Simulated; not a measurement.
# PtSSe/PtSSe (1T bilayer): band gap by G0W0 on PBEsol, part 2 of 2

Wanted: the gap of PtSSe/PtSSe (1T bilayer) with a many-body correction, and the time that it takes.

PBEsol, then G0W0 on it, plane waves, PAW. Known limits of the many-body steps: finite bands, screening cutoff and k mesh; no spin-orbit coupling in G0W0; no spin polarisation.

So far. Step 3 (The PBEsol band structure): Over mesh and path the gap is 0.487 eV, from k = (0.067, 0.067, 0.000) to k = (0.267, 0.267, 0.000). The least direct gap found is 1.182 eV, at k = (0.100, 0.100, 0.000). On the 6×6×1 mesh alone the same run gives 0.773 eV, so that mesh misses an edge of PBEsol: 0.773 − 0.487 = +0.286 eV. The program's warnings for this run: xc potential rough in thin density.

In doubt: masses and optical values from hybrid runs of this build are listed as unsure (in some of the runs), which bears on the screening that GW takes from such a start.

## (4) The quasiparticle correction

G0W0 replaces the xc potential by a self-energy built once from the orbitals of the start. Levels are corrected in the window of bands that the input names, at points of the mesh.

This step: G0W0 on PBEsol, plane waves, PAW; PAW set soft_1.

Contents of input.yaml:

```yaml
crystal:
  lattice:
    - [3.5939179393, 0.0, 0.0]
    - [-1.7969589697, 3.1124242346, 0.0]
    - [0.0, 0.0, 38.1]
  atoms:
    - { symbol: Pt, position: [0.0, 0.0, 0.4376916655] }
    - { symbol: S, position: [0.3333333333, 0.6666666667, 0.469094015] }
    - { symbol: Se, position: [0.6666666667, 0.3333333333, 0.4024793066] }
    - { symbol: Pt, position: [0.6666666667, 0.3333333333, 0.5623057712] }
    - { symbol: S, position: [0.0, 0.0, 0.5311928772] }
    - { symbol: Se, position: [0.3333333333, 0.6666666667, 0.5975206934] }
  periodic: [true, true, false]
kpoints:
  mp_grid: { grid: [6, 6, 1] }
hamiltonian:
  xc: pbesol
  pseudopotentials: { kind: paw, paw: { folder: soft_1 }, xc_functional: pbe }
scf:
  occupations: { method: fixed }
  convergence: { dr2_threshold: 1.0e-10 }
gw:
  n_empty_bands: 628
  ecut_chi: 75.0
  qp_bands: [v2, c2]
  qp_kpoints: band_edges
  screening: { model: contour_deformation }
```

Run with:

```bash
> dft run input.yaml --threads 8 --pin off --max-ram 17510MiB --backend cpu --events-out ev --progress --plain --runs-dir out
```

Numbers of over 12 decimals in the logs are rounded to 6 here.

The program printed:

```text
[...]
Crystal: 6 atoms, lattice volume = 426.179 Å³
Basis set: ecut = 420 eV, 8191 PW (Γ)
Bands: 48, of which v1, the nominal top of the filled ones, is band 40 counted from 1 (39 counted from 0)
Symmetry: 6 space group operations
[...]
k-points: 7 of 36 (time reversal used)
[...]
SCF iter   1: F=—  HF=-37393.370189 eV  |F-HF|=—  |Δ(HF+E_count)|=         —  Δρ=4.68e-2  dr2=1.08e1  ethr=3.10e-3  ⟨swp⟩=7.4  Hψ=1561  notcnv=0  defer=38
[...]
SCF iter  17: F=-37391.216405 eV  HF=-37391.216405 eV  |F-HF|=4.00e-10  |Δ(HF+E_count)|=  9.46e-11  Δρ=7.41e-8  dr2=7.68e-11  ethr=1.00e-12  ⟨swp⟩=23.1  Hψ=2035  notcnv=0
SCF 1 converged in 17 iterations: F = -37391.216405 eV  dr2 = 7.68e-11
[...]
G₀W₀ screening: q 1/7
[... further progress lines ...]
SCF converged after 17 iterations
Free energy (F): -37391.216405 eV
[...]
Internal energy: -37391.216405 eV  (E = F + TS)
E sigma→0 (E₀):  -37391.216405 eV
Fermi energy:    -4.989135 eV
[...]
--- Band table (eV; the first three rows and the last of 7) ---
  k-point 0: bands = [... 36 lower, -6.0052, -5.6913, -5.6913, -5.1535, -2.6803, -2.6803, -2.3327, -2.3327, ... 4 higher]
  k-point 1: bands = [... 36 lower, -6.0177, -5.9325, -5.6792, -4.9891, -3.8020, -3.5066, -3.0790, -2.6456, ... 4 higher]
  k-point 2: bands = [... 36 lower, -6.7510, -6.4174, -6.3516, -5.9689, -3.9059, -3.2682, -3.1751, -2.6569, ... 4 higher]
  k-point 6: bands = [... 36 lower, -6.7882, -6.7496, -6.4417, -6.2208, -4.2162, -3.9152, -3.5495, -2.9855, ... 4 higher]
  ° read free of the cell's end (the report's vacuum.weakly_bound_levels)
--- G₀W₀: contour deformation, 7 samples at zero and on the imaginary axis and 2 off it, 36 q-points, 628 empty bands' worth ---
  eigenvalues of the whole cell's RPA ε∞ on this k-mesh (on a slab, of 1 + 4πα/V) = 1.2420, 6.0632, 6.0632; static W/v taken at q = 0 is 0.343634
  gw.qp_kpoints: band_edges: 6 of 7 stored k-points solved, in 1 pass; an edge of the gap read off the rows below is read off those points alone
    valence top: of the k-points left out ik 3 came nearest to being solved in a further pass, in band 40 (counted from 1, as in the quasiparticle table): it holds the edge there only if its correction is more favourable than any solved in that band by at least 1.832 eV; those differ by 0.088 eV
    conduction bottom: of the k-points left out ik 3 came nearest to being solved in a further pass, in band 41 (counted from 1, as in the quasiparticle table): it holds the edge there only if its correction is more favourable than any solved in that band by at least 1.080 eV; those differ by 0.060 eV
    ik  band        ε_KS         Σx   Σc(E_QP)       V_xc       Z   E_QP_lin       E_QP  E_QP is
     0    39     -5.6913   -18.1389     1.4664   -16.5242  0.7168    -5.8404    -5.8396  root
     0    40     -5.1535   -17.7167     1.1865   -16.4218  0.7146    -5.2623    -5.2619  root
     0    41     -2.6803   -16.9046    -3.0516   -20.4920  0.6968    -2.1313    -2.1444  root
     0    42     -2.6803   -16.9046    -3.0516   -20.4920  0.6968    -2.1313    -2.1444  root
     1    39     -5.6792   -19.9403     1.8352   -17.9574  0.7182    -5.8276    -5.8268  root
     1    40     -4.9891   -19.7468     1.3578   -18.3202  0.7202    -5.0580    -5.0579  root
     1    41     -3.8020   -16.4010    -2.6317   -19.5091  0.7243    -3.3160    -3.3257  root
     1    42     -3.5066   -16.3259    -2.7737   -19.5970  0.7187    -2.9970    -3.0092  root
     2    39     -6.3516   -21.4584     2.5741   -18.7058  0.6999    -6.5316    -6.5301  root
     2    40     -5.9689   -21.0411     2.2685   -18.6158  0.7055    -6.1267    -6.1257  root
     2    41     -3.9059   -17.0843    -2.8171   -20.4236  0.7233    -3.3717    -3.3836  root
     2    42     -3.2682   -16.0376    -3.1560   -19.7027  0.7047    -2.7462    -2.7591  root
     4    39     -5.8611   -19.7780     1.9736   -17.6294  0.7115    -6.0374    -6.0361  root
     4    40     -5.4436   -20.9709     1.9335   -18.9234  0.7164    -5.5581    -5.5576  root
     4    41     -4.0326   -15.6617    -2.8354   -18.9958  0.7254    -3.5234    -3.5339  root
     4    42     -3.7698   -16.5514    -2.9508   -20.0264  0.7212    -3.2322    -3.2456  root
     5    39     -6.3183   -22.9831     2.7986   -20.0152  0.7045    -6.4890    -6.4876  root
     5    40     -6.0728   -22.8771     2.6978   -20.0270  0.7052    -6.2263    -6.2252  root
     5    41     -3.9608   -16.3370    -2.8732   -19.7164  0.7218    -3.4430    -3.4546  root
     5    42     -3.6091   -16.1322    -3.0857   -19.7394  0.7139    -3.0739    -3.0876  root
     6    39     -6.4417   -24.6474     3.2357   -21.2450  0.7003    -6.6098    -6.6084  root
     6    40     -6.2208   -24.8843     3.2406   -21.4937  0.7000    -6.3717    -6.3708  root
     6    41     -4.2162   -16.5226    -2.9419   -19.9909  0.7221    -3.6776    -3.6898  root
     6    42     -3.9152   -16.0150    -3.0415   -19.5762  0.7183    -3.3833    -3.3956  root
```

The job ended after 10 min (8 threads of Arm Neoverse V1, shared host; peak memory 14 GiB).

Numbers from this step:

* bands summed: 668
* plane waves in the screening matrix: 671
* q-points in the mesh: 36
* G0W0 gap over the corrected points: 1.368 eV
* k of the valence top: 0, 0.1667, 0
* k of the conduction bottom: 0.3333, 0.3333, 0
* starting gap on the mesh: 0.7729 eV
* Z at the valence top: 0.7202
* Z at the conduction bottom: 0.7221
* least direct G0W0 gap over the corrected points: 1.732 eV

Over 6 of 7 irreducible mesh points the G0W0 gap is 1.368 eV, from k = (0.000, 0.167, 0.000) to k = (0.333, 0.333, 0.000). The PBEsol gap of this run on the mesh is 0.773 eV. The two states that bound the G0W0 gap lie that far apart at the start, so the correction of the gap is 1.368 − 0.773 = +0.595 eV.

Labels follow the order of the start: v1 is the top filled band, c1 the lowest empty one; levels that stay degenerate share a row, the window can cut a multiplet, doubted levels are not marked in this list, bands outside the window were not corrected, and the list may be a part of the corrected levels. The levels before and after the correction (eV, zero at the valence-band top of each column):

```tsv
	conduction bottom	valence top
Kohn-Sham	0.77	0.00
G0W0	1.37	0.00
```

```tsv
	level	occupation	energy (eV)
Kohn-Sham	(0 0.167 0) v2	2	-0.690
Kohn-Sham	(0 0.167 0) v1	2	0.000
Kohn-Sham	(0 0.167 0) c1	0	1.187
Kohn-Sham	(0 0.167 0) c2	0	1.483
Kohn-Sham	(0.333 0.333 0) v2	2	-1.453
Kohn-Sham	(0.333 0.333 0) v1	2	-1.232
Kohn-Sham	(0.333 0.333 0) c1	0	0.773
Kohn-Sham	(0.333 0.333 0) c2	0	1.074
G0W0	(0 0.167 0) v2	2	-0.769
G0W0	(0 0.167 0) v1	2	0.000
G0W0	(0 0.167 0) c1	0	1.732
G0W0	(0 0.167 0) c2	0	2.049
G0W0	(0.333 0.333 0) v2	2	-1.551
G0W0	(0.333 0.333 0) v1	2	-1.313
G0W0	(0.333 0.333 0) c1	0	1.368
G0W0	(0.333 0.333 0) c2	0	1.662
```

The parts of the quasiparticle energy for the two states that bound the G0W0 gap, in eV on the run's own scale (QP = start + Σx + Σc − Vxc, with Σc at the quasiparticle energy):

```tsv
edge	k	band	start	Σx	Σc	Vxc	Z	QP
valence top	(0.000, 0.167, 0.000)	40	−4.989	−19.747	1.358	−18.320	0.720	−5.058
conduction bottom	(0.333, 0.333, 0.000)	41	−4.216	−16.523	−2.942	−19.991	0.722	−3.690
```

## (5) Spin-orbit coupling in PBEsol

This run has two-component orbitals with spin-orbit coupling.

This step: DFT, PBEsol with spin-orbit coupling, plane waves, PAW; PAW set soft_1.

input.yaml, as its differences from that of step 4:

```diff
@@ -15,13 +15,23 @@
   mp_grid: { grid: [6, 6, 1] }
+  band_path:
+    path:
+      - [0.0, 0.0, 0.0]
+      - [0.5, 0.0, 0.0]
+      - [0.3333333333, 0.3333333333, 0.0]
+      - [0.0666666667, 0.0666666667, 0.0]
+      - [0.2666666667, 0.2666666667, 0.0]
+      - [0.1, 0.1, 0.0]
+    npoints: 1
 hamiltonian:
   xc: pbesol
-  pseudopotentials: { kind: paw, paw: { folder: soft_1 }, xc_functional: pbe }
+  pseudopotentials: { kind: paw_fr, paw: { folder: soft_1 }, xc_functional: pbe }
 scf:
-  occupations: { method: fixed }
-  convergence: { dr2_threshold: 1.0e-10 }
-gw:
-  n_empty_bands: 628
-  ecut_chi: 75.0
-  qp_bands: [v2, c2]
-  qp_kpoints: band_edges
-  screening: { model: contour_deformation }
+  occupations: { method: fermi_dirac, width: 0.02 }
+  n_extra_bands: 12
+magnetization:
+  noncollinear: true
+  spin_orbit: true
+output:
+  eigenvalues: true
+  forces: true
+  stress: true
```

The program printed:

```text
[...]
non-collinear run that drives no moment, with spin-orbit: no starting moment large enough to seed its density (crystal.atoms[].spin), no starting occupations that ask for one, no magnetisation constraint and no magnetic field, so the semilocal B_xc is pinned to zero
Crystal: 6 atoms, lattice volume = 426.179 Å³
Basis set: ecut = 420 eV, 8191 PW (Γ), exchange–correlation on 50×50×512 points (8 copies of the dense FFT grid, shifted against one another)
Bands: 92, of which v1, the nominal top of the filled ones, is band 80 counted from 1 (79 counted from 0)
Symmetry: 6 space group operations + 6 with time reversal
[...]
k-points: 7 of 36 (time reversal used)
Projection manifold: j_resolved (fully-relativistic pseudo-atomic orbitals)
[...]
SCF iter   1: F=—  HF=-37461.948278 eV  |F-HF|=—  |Δ(HF+E_count)|=         —  Δρ=4.87e-2  dr2=1.21e1  dr2_m=0.00e0 (ungated)  ethr=3.10e-3  |M|=0.00e0 ∫|m|=0.00e0 μB  |m|>n=0.0e0 m-floor=0.0e0 τ_xc=0.0e0  β_m=0.30  ⟨swp⟩=18.3  Hψ=4931  notcnv=0
[...]
spin=Noncollinear: Resta preconditioning applied to the charge; magnetization (m_x, m_y, m_z) channels mix plain (no charge-response kernel on spin).
SCF iter   2: F=—  HF=-37459.675468 eV  |F-HF|=—  |Δ(HF+E_count)|=    2.27e0  Δρ=1.74e-2  dr2=5.17e-1  dr2_m=0.00e0 (ungated)  ethr=3.10e-3  |M|=0.00e0 ∫|m|=0.00e0 μB  |m|>n=0.0e0 m-floor=0.0e0 τ_xc=0.0e0  β_m=0.32  ⟨swp⟩=4.1  Hψ=1486  notcnv=0  defer=28
[...]
SCF iter  13: F=-37459.541621 eV  HF=-37459.541621 eV  |F-HF|=3.23e-8  |Δ(HF+E_count)|=   1.33e-7  Δρ=2.09e-6  dr2=2.81e-8  dr2_m=0.00e0 (ungated)  ethr=1.25e-10  |M|=0.00e0 ∫|m|=0.00e0 μB  |m|>n=0.0e0 m-floor=0.0e0 τ_xc=0.0e0  ⟨swp⟩=22.1  Hψ=3566  notcnv=0
SCF 1 converged in 13 iterations: F = -37459.541621 eV  dr2 = 2.81e-8
[...]
SCF converged after 13 iterations
Magnetization: |M| = 0.0000 μB,  M = (+0.0000, +0.0000, +0.0000) μB
Absolute magnetization: 0.0000 μB (∫|m|)
  site 0: m = (+0.0000, +0.0000, +0.0000) μB, |m| = 0.0000 μB  (R = 0.99 Å)
  site 1: m = (+0.0000, +0.0000, +0.0000) μB, |m| = 0.0000 μB  (R = 0.99 Å)
  site 2: m = (+0.0000, +0.0000, +0.0000) μB, |m| = 0.0000 μB  (R = 1.02 Å)
  site 3: m = (+0.0000, +0.0000, +0.0000) μB, |m| = 0.0000 μB  (R = 0.99 Å)
  site 4: m = (+0.0000, +0.0000, +0.0000) μB, |m| = 0.0000 μB  (R = 0.99 Å)
  site 5: m = (+0.0000, +0.0000, +0.0000) μB, |m| = 0.0000 μB  (R = 1.02 Å)
Free energy (F): -37459.541621 eV
[...]
Internal energy: -37459.541621 eV  (E = F + TS)
E sigma→0 (E₀):  -37459.541621 eV
Fermi energy:    -4.571710 eV
[...]
--- Forces (eV/Å), atoms counted from 1 ---
  atom   1  Pt    -0.00000000    -0.00000000    -0.11295649
  atom   2  S     -0.00000000    -0.00000000    -0.03542935
  atom   3  Se     0.00000000     0.00000000    -0.10245886
  atom   4  Pt    -0.00000000    -0.00000000     0.09325775
  atom   5  S     -0.00000000    -0.00000000     0.04371792
  atom   6  Se     0.00000000     0.00000000     0.11384698
  max |Σ_I F_I| component: 2.21e-5 eV/Å
--- 2D stress c σ (N/m, compression-positive) ---
        2.766946      -0.000000       0.000000
       -0.000000       2.766946       0.000000
        0.000000       0.000000       0.000000
  P = ½ c Tr σ = 2.7669 N/m
--- Band table (eV; the first three rows and the last of 7) ---
  k-point 0: bands = [... 76 lower, -5.5405, -5.5405, -5.1430, -5.1430, -2.7355, -2.7355, -2.6219, -2.6219, ... 8 higher]
  k-point 1: bands = [... 76 lower, -5.6402, -5.6222, -4.9751, -4.9598, -3.8385, -3.7588, -3.5459, -3.4763, ... 8 higher]
  k-point 2: bands = [... 76 lower, -6.2610, -6.2264, -5.8953, -5.8707, -3.8887, -3.8709, -3.2750, -3.2701, ... 8 higher]
  k-point 6: bands = [... 76 lower, -6.4654, -6.4162, -6.1723, -6.1415, -4.2097, -4.1767, -3.9024, -3.8948, ... 8 higher]
```

The job ended after 33 s (8 threads; peak memory 3.9 GiB; 4.3 min of CPU time).

Numbers from this step:

| Item | Value |
| --- | --- |
| gap | 0.4521 eV |
| valence top at | k = (0.067, 0.067, 0.000) |
| conduction bottom at | k = (0.267, 0.267, 0.000) |
| least direct gap | 1.014 eV |
| cell height | 38.1 Å |
| thickness between outer atoms | 7.431 Å |
| ionisation potential (top face) | 4.797 eV |
| electron affinity (top face) | 4.345 eV |

Over mesh and listed points the gap is 0.452 eV, from k = (0.067, 0.067, 0.000) to k = (0.267, 0.267, 0.000). The least direct gap found is 1.014 eV, at k = (0.100, 0.100, 0.000). On the 6×6×1 mesh alone the same run gives 0.750 eV, so that mesh misses an edge of PBEsol+SOC: 0.750 − 0.452 = +0.298 eV. PBEsol+SOC against PBEsol: 0.452 − 0.487 = −0.035 eV, with the same mesh, set of files (read in its fully relativistic form for the spin-orbit run) and cutoff, and both edges at the same k points. The spin-orbit run sees mesh and listed points alone, so its gap is an upper bound: the coupling can move an edge off these points, the more so as this crystal has no centre of inversion, and the change over the zone, its sign included where it is small, is not known.

## (6) The runs together

Each gap is the least one over the points named; times are wall times on shared hosts, not benchmarks. A G0W0 time includes the run's own self-consistent start. Runs with listed points see these and the mesh alone, so an edge that moves elsewhere is missed. Rows marked * are further runs, not shown as steps, whose inputs differ from the G0W0 step on the same start in the columns given; solver thresholds can differ too.

```tsv
level	mesh	files, cutoff	bands summed, screening	points	gap (eV)	valence top	conduction bottom	least direct gap (eV)	time
PBEsol	6×6×1	soft_1 PAW, 420 eV	-	mesh and path	0.487	(0.067, 0.067, 0.000)	(0.267, 0.267, 0.000)	1.182	7.8 s
PBEsol+SOC	6×6×1	soft_1 PAW, 420 eV	-	mesh and listed points	0.452	(0.067, 0.067, 0.000)	(0.267, 0.267, 0.000)	1.014	33 s
G0W0@PBEsol*	6×6×1	soft_1 PAW, 420 eV	294, 41 eV	6 of 7 irreducible mesh points	1.291	(0.000, 0.167, 0.000)	(0.333, 0.333, 0.000)	1.677	97 s
G0W0@PBEsol	6×6×1	soft_1 PAW, 420 eV	668, 75 eV	6 of 7 irreducible mesh points	1.368	(0.000, 0.167, 0.000)	(0.333, 0.333, 0.000)	1.732	10 min
```

## (7) Results

```yaml
pbesol_gap_over_mesh_and_path: 0.487 eV, from k = (0.067, 0.067, 0.000) to k = (0.267, 0.267, 0.000)
g0w0_pbesol_gap_over_6_of_7_irreducible_mesh_points: 1.368 eV, from k = (0.000, 0.167, 0.000) to k = (0.333, 0.333, 0.000)
pbesol_soc_gap_over_mesh_and_listed_points: 0.452 eV
gw_settings: 6×6×1 mesh, 628 empty bands, screening to 75 eV, PAW set soft_1 files
known_limits: finite bands, screening cutoff and k mesh; no spin-orbit coupling in G0W0; no spin polarisation
```

Over 6 of 7 irreducible mesh points the G0W0 gap is 1.368 eV, from k = (0.000, 0.167, 0.000) to k = (0.333, 0.333, 0.000). The PBEsol gap of this run on the mesh is 0.773 eV. The two states that bound the G0W0 gap lie that far apart at the start, so the correction of the gap is 1.368 − 0.773 = +0.595 eV. The valence state moves by −5.058 − (−4.989) = −0.069 eV and the conduction state by −3.690 − (−4.216) = +0.526 eV, on the run's own scale; with 294 bands the edge states move by +0.243 and +0.761 eV, so the split between the edges depends on the bands and cutoff. Over mesh and path, PBEsol puts the valence top at k = (0.067, 0.067, 0.000) and conduction bottom at k = (0.267, 0.267, 0.000), where no G0W0 correction was computed. The G0W0 gap over the whole zone is therefore not known from this run; at its settings it can only be equal to or under the 1.368 eV found, and no correction is carried over from another point. For the start itself the gap is 0.487 eV over mesh and path and 0.773 eV on the mesh of the G0W0 run. From 294 bands and 41 eV to 668 bands and 75 eV the gap moves by 1.368 − 1.291 = +0.077 eV; bands and screening cutoff rise together, so their parts are not told apart. Two runs can't test a law of convergence, so the limit is not known. G0W0 on other starts in this series, not shown as steps and not all at these settings: 1.727 eV on HSE06 (6×6×1, soft_1 PAW, 332 bands, 45 eV). PBEsol+SOC against PBEsol: 0.452 − 0.487 = −0.035 eV, with the same mesh, set of files (read in its fully relativistic form for the spin-orbit run) and cutoff, and both edges at the same k points. The spin-orbit run sees mesh and listed points alone, so its gap is an upper bound: the coupling can move an edge off these points, the more so as this crystal has no centre of inversion, and the change over the zone, its sign included where it is small, is not known. What spin-orbit coupling does to the G0W0 levels was not computed, so no sum with the G0W0 gap is formed. The G0W0 runs are scalar-relativistic. The runs have no spin polarisation, and the cell holds Pt; whether a magnetic state lies lower is not shown here. Where d states form a band edge, one-shot GW is known to depend on its start; the orbital character of the edges was not analysed here. No pair of G0W0 runs that differ in the mesh alone is shown (6×6×1 is a supercell whose nearest images lie 22 Å apart), so the error from the mesh is not known here. G0W0 is shown with one set of atomic data (soft_1 PAW), so the error from the files is not known here.

[Paths, hosts, dates, memory and timing lines, banners, echoed tables and standing remarks are left out of the program output.]

[Logs are printed without paths, hosts, clocks, repeated set-up lines and the standing remarks that a program may print on its own settings, such as how far it seeks lower states.]

[Runs of the session that timed out or met a known fault of the program may be left out.]

[Cells called generated may have been cut or substituted from an entry of the Crystallography Open Database or the Materials Project.]

[Hosts, paths, dates, database ids (printed as entryN), source tags and the programs' standing remarks are cut or masked in the printed files.]
